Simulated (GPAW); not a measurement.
# Work function of alpha-Ga2S3 ferroelectric layer monolayer at several levels, part 2 of 2

Aim: the work function of both faces of alpha-Ga2S3 ferroelectric layer monolayer, and its spread over functionals and bases. Where a layer proves gapped, the work function hangs on where the smearing puts the Fermi level, and the band edges take its place.

GPAW 26.7.0; GPAW, PAW setups; layer in a repeated cell with vacuum, relaxation of atoms and in-plane cell (the session's first sound run).

So far, upper work function (eV): step 3 (the slab's potential, PBE, GPAW) 6.03; step 5 (self-consistent run: xc = "vdW-DF2", GPAW, PAW setups, GPAW) 6.44; step 6 (OptPBE vdW: xc = "optPBE-vdW", GPAW, PAW setups, GPAW) 6.26; step 7 (self-consistent run: xc = "RPBE") 5.94; step 8 (self-consistent run: xc = "LDA") 6.25.

## (9) Real-space grid: mode = "fd"

Level of this step: GPAW, PAW setups; slab in vacuum (GPAW).

A real-space grid is a second complete basis, so it checks the plane-wave result.

Contents of run.py:

```python
import json
import numpy as np
from ase import Atoms
from gpaw import GPAW

slab = Atoms(
    ['S', 'Ga', 'S', 'Ga', 'S'],
    positions=[
        [-0.00000, 0.00000, 7.00000],
        [-0.00000, 2.10989, 8.06498],
        [-0.00000, 2.10989, 10.30453],
        [1.82722, 1.05494, 11.83906],
        [-0.00000, 0.00000, 12.98972]],
    cell=[[3.65444, -0.0, 0.0], [-1.82722, 3.16484, 0.0], [0.0, 0.0, 19.9897]],
    pbc=[True, True, False])

slab.calc = GPAW(mode='fd', h=0.18, xc='PBE', kpts={'size': (9, 9, 1), 'gamma': True},
                 occupations={'name': 'fermi-dirac', 'width': 0.05}, nbands='200%',
                 convergence={'density': 1e-05}, maxiter=200,
                 poissonsolver={'dipolelayer': 'xy'},
                 symmetry={'tolerance': 1e-3}, txt='slab.txt')
result = {}
energy = slab.get_potential_energy()
fermi = slab.calc.get_fermi_level()
v = slab.calc.get_electrostatic_potential().mean((0, 1)) - fermi
n = slab.calc.get_pseudo_density().mean((0, 1))
L = slab.cell[2, 2]
z = np.arange(len(v)) * L / len(v)
low, high = slab.positions[:, 2].min(), slab.positions[:, 2].max()
below, above = np.interp([low - 4.8, high + 4.8], z, v)
slopes = [np.interp(x, z, np.gradient(v, z)) for x in (low - 4.8, high + 4.8)]
eps = np.array([[slab.calc.get_eigenvalues(k, s) for k in range(len(slab.calc.get_ibz_k_points()))]
                for s in range(slab.calc.get_number_of_spins())]) - fermi
top, bottom = eps[eps < 0].max(), eps[eps > 0].min()
dipole = slab.get_dipole_moment()[2]
print(f'energy {energy:.4f} eV, Fermi level {fermi:.4f} eV, dipole {dipole:.5f} e A')
print(f'potential 4.8 A off the faces, from the Fermi level: lower {below:.4f} eV, upper {above:.4f} eV')
print(f'slope of the potential there: lower {slopes[0]:.5f}, upper {slopes[1]:.5f} eV/A')
print(f'nearest levels on the mesh: {top:.4f} and {bottom:.4f} eV')
print('magnetic moment', round(slab.get_magnetic_moment(), 3))
result.update(energy=energy, fermi=fermi, dipole=dipole, below=below, above=above, slopes=slopes, edges=[top, bottom],
              z=z.tolist(), v=v.tolist(), n=n.tolist(), positions=slab.positions.tolist(),
              forces=slab.get_forces(apply_constraint=False).tolist(), moments=slab.get_magnetic_moments().tolist())
json.dump(result, open('result.json', 'w'))
```

Run with:

```console
$ OMP_NUM_THREADS=1 OPENBLAS_NUM_THREADS=1 python run.py
```

What it wrote:

```text
energy -20.9008 eV, Fermi level -5.2938 eV, dipole -0.09389 e A
potential 4.8 A off the faces, from the Fermi level: lower 4.5593 eV, upper 6.0283 eV
slope of the potential there: lower -0.00005, upper 0.00005 eV/A
nearest levels on the mesh: -0.8629 and 0.7415 eV
magnetic moment 0.0
```

Elapsed: 68 s, on 1 thread of INTEL XEON PLATINUM 8581C at 2.10GHz (Emerald Rapids), shared host; peak memory 0.4 GiB.

This step gave:

| Item | Value |
| --- | --- |
| dipole along the normal | -0.09389 e·Å |
| levels nearest the Fermi level on the mesh | -0.8629, 0.7415 eV from the Fermi level |
| upper work function | 6.028 eV |
| lower work function | 4.559 eV |
| upper ionisation energy | 6.891 eV |

The electrostatic potential energy of an electron (without an applied field's), less the Fermi level, planar mean by z:

| z (Å) | electrostatic potential energy of an electron (without an applied field's), less the Fermi level, planar mean (eV) |
| --- | --- |
| 0.0 | 5.29 |
| 0.5 | 4.56 |
| 1.0 | 4.56 |
| 1.5 | 4.56 |
| 2.0 | 4.56 |
| 2.5 | 4.56 |
| 3.0 | 4.56 |
| 3.5 | 4.56 |
| 4.0 | 4.56 |
| 4.5 | 4.54 |
| 5.0 | 4.48 |
| 5.5 | 4.17 |
| 6.0 | 2.72 |
| 6.5 | -3.56 |
| 7.0 | -15.5 |
| 7.5 | -9.77 |
| 8.0 | -11.2 |
| 8.5 | -5.43 |
| 9.0 | 0.864 |
| 9.5 | 1.28 |
| 10.0 | -7.02 |
| 10.5 | -10.3 |
| 11.0 | -2.52 |
| 11.5 | -6.57 |
| 12.0 | -9.35 |
| 12.5 | -7.31 |
| 13.0 | -13.7 |
| 13.5 | -1.78 |
| 14.0 | 4.27 |
| 14.5 | 5.66 |
| 15.0 | 5.95 |
| 15.5 | 6.01 |
| 16.0 | 6.02 |
| 16.5 | 6.03 |
| 17.0 | 6.03 |
| 17.5 | 6.03 |
| 18.0 | 6.03 |
| 18.5 | 6.03 |
| 19.0 | 6.03 |
| 19.5 | 6.03 |

The highest filled level lies 0.863 eV under the Fermi level, so the ionisation energy from the upper face is 6.028 + 0.863 = 6.891 eV, against 6.892 eV in the base run.

## (10) Atomic orbitals: mode = "lcao"

Atom-centred orbitals end a few angstrom from the surface, which tests how much the density's tail matters.

Changes to run.py since step 9:

```diff
@@ -16,4 +16,4 @@
 
-slab.calc = GPAW(mode='fd', h=0.18, xc='PBE', kpts={'size': (9, 9, 1), 'gamma': True},
-                 occupations={'name': 'fermi-dirac', 'width': 0.05}, nbands='200%',
+slab.calc = GPAW(mode='lcao', basis='dzp', h=0.18, xc='PBE', kpts={'size': (9, 9, 1), 'gamma': True},
+                 occupations={'name': 'fermi-dirac', 'width': 0.05}, nbands='120%',
                  convergence={'density': 1e-05}, maxiter=200,
```

What it wrote:

```text
energy -19.9470 eV, Fermi level -5.1774 eV, dipole -0.09747 e A
potential 4.8 A off the faces, from the Fermi level: lower 4.4149 eV, upper 5.9399 eV
slope of the potential there: lower 0.00000, upper 0.00000 eV/A
nearest levels on the mesh: -0.8589 and 0.7378 eV
magnetic moment 0.0
```

Run time: 60 s. Hardware: 1 thread; peak memory 0.25 GiB.

This step gave:

* dipole along the normal: -0.09747 e·Å
* levels nearest the Fermi level on the mesh: -0.8589, 0.7378 eV from the Fermi level
* upper work function: 5.940 eV
* lower work function: 4.415 eV
* upper ionisation energy: 6.799 eV

Table of electrostatic potential energy of an electron (without an applied field's), less the Fermi level, planar mean by z:

z (Å), electrostatic potential energy of an electron (without an applied field's), less the Fermi level, planar mean (eV) and a bar from the least value:
```
      0.0        5.2 #############################
      0.5        4.4 ############################
      1.0        4.4 ############################
      1.5        4.4 ############################
      2.0        4.4 ############################
      2.5        4.4 ############################
      3.0        4.4 ############################
      3.5        4.4 ############################
      4.0        4.4 ############################
      4.5        4.4 ############################
      5.0        4.4 ############################
      5.5        4.1 ###########################
      6.0        2.7 #########################
      6.5       -3.6 #################
      7.0      -15.7 
      7.5      -10.0 ########
      8.0      -11.4 ######
      8.5       -5.5 ##############
      9.0        0.8 #######################
      9.5        1.2 #######################
     10.0       -7.0 ############
     10.5      -10.3 ########
     11.0       -2.6 ##################
     11.5       -6.7 ############
     12.0       -9.5 #########
     12.5       -7.5 ###########
     13.0      -13.8 ###
     13.5       -1.8 ###################
     14.0        4.3 ############################
     14.5        5.7 ##############################
     15.0        5.9 ##############################
     15.5        5.9 ##############################
     16.0        5.9 ##############################
     16.5        5.9 ##############################
     17.0        5.9 ##############################
     17.5        5.9 ##############################
     18.0        5.9 ##############################
     18.5        5.9 ##############################
     19.0        5.9 ##############################
     19.5        5.9 ##############################
```

The highest filled level lies 0.859 eV under the Fermi level, so the ionisation energy from the upper face is 5.940 + 0.859 = 6.799 eV, against 6.892 eV in the base run.

## (11) The ladder

Times are for 1 thread of INTEL XEON PLATINUM 8581C at 2.10GHz (Emerald Rapids), shared host. The series side by side:

| no. | run | upper ionisation energy (eV) | time | memory (GiB) |
| --- | --- | --- | --- | --- |
| 1 | pw | 6.892 | 23 s | 0.2 |
| 2 | revPBE | 6.832 | 23 s | 0.2 |
| 3 | vdW DF2 | 7.279 | 37 s | 0.36 |
| 4 | optPBE vdW | 7.138 | 37 s | 0.36 |
| 5 | RPBE | 6.847 | 24 s | 0.2 |
| 6 | LDA | 7.029 | 21 s | 0.19 |
| 7 | fd | 6.891 | 68 s | 0.4 |
| 8 | lcao | 6.799 | 60 s | 0.25 |

## (12) Side by side

Results and costs are gathered.

This step: comparison of work functions, dipole and cost (GPAW 26.7.0).

Ladder, by row:

| step | code | work function, upper (eV) | work function, lower (eV) | dipole (e Å) | wall time (s) | peak memory (GiB) | threads |
| --- | --- | --- | --- | --- | --- | --- | --- |
| pw | GPAW | 6.029 | 4.558 | -0.09425 | 23.21 | 0.2 | 1 |
| revPBE | GPAW | 5.933 | 4.436 | -0.0959 | 23.21 | 0.2 | 1 |
| vdW-DF2 | GPAW | 6.435 | 4.997 | -0.09216 | 36.61 | 0.36 | 1 |
| optPBE-vdW | GPAW | 6.26 | 4.777 | -0.09503 | 37.04 | 0.36 | 1 |
| RPBE | GPAW | 5.94 | 4.435 | -0.09643 | 23.57 | 0.2 | 1 |
| LDA | GPAW | 6.252 | 4.843 | -0.09026 | 20.89 | 0.19 | 1 |
| fd | GPAW | 6.028 | 4.559 | -0.09389 | 67.77 | 0.4 | 1 |
| lcao | GPAW | 5.94 | 4.415 | -0.09747 | 60.35 | 0.25 | 1 |

## (13) Summary of results

| Item | Value |
| --- | --- |
| work function, upper and lower face (Fermi level placed in the gap by the smearing) | 6.029 and 4.558 eV |
| ionisation energy from the upper face (highest filled level on the mesh) | 6.89 eV |
| electron affinity from the upper face (lowest empty Kohn-Sham level on the mesh) | 5.29 eV |
| dipole along the normal | -0.0943 e Å |

With plane waves and PBE the ionisation energy from the upper face is 6.89 eV and the Kohn-Sham electron affinity 5.29 eV. The two faces differ by 1.5 eV, the step that the slab's dipole makes (e p/(ε0 A) gives 1.5 eV), so the dipole layer is needed. The levels nearest the Fermi level on the mesh lie 1.61 eV apart, so the slab is gapped there: the smearing puts the Fermi level inside the gap, and from either face the ionisation energy is the work function plus 0.86 eV. Both are Kohn-Sham levels on the mesh, and semilocal gaps are too small, so the affinity tends to come out too large and the ionisation energy too small. Work functions of a gapped slab move with the place of the Fermi level in the gap; over the runs without a planted fault the highest filled level on the mesh lies 6.80 (lcao) to 7.28 eV (vdW-DF2) under the upper vacuum level. The relaxation of atoms and cell ran in a fully periodic cell without the dipole layer, so the atoms of this polar layer felt a small spurious field. The layer's cell and atoms come from the relaxation; spin-orbit coupling and temperature are left out.

[Logs are printed without paths, hosts, clocks, repeated set-up lines and the standing remarks that a program may print on its own settings, such as how far it seeks lower states.]

[Hosts, paths, dates, database ids (printed as entryN), source tags and the programs' standing remarks are cut or masked in the printed files.]
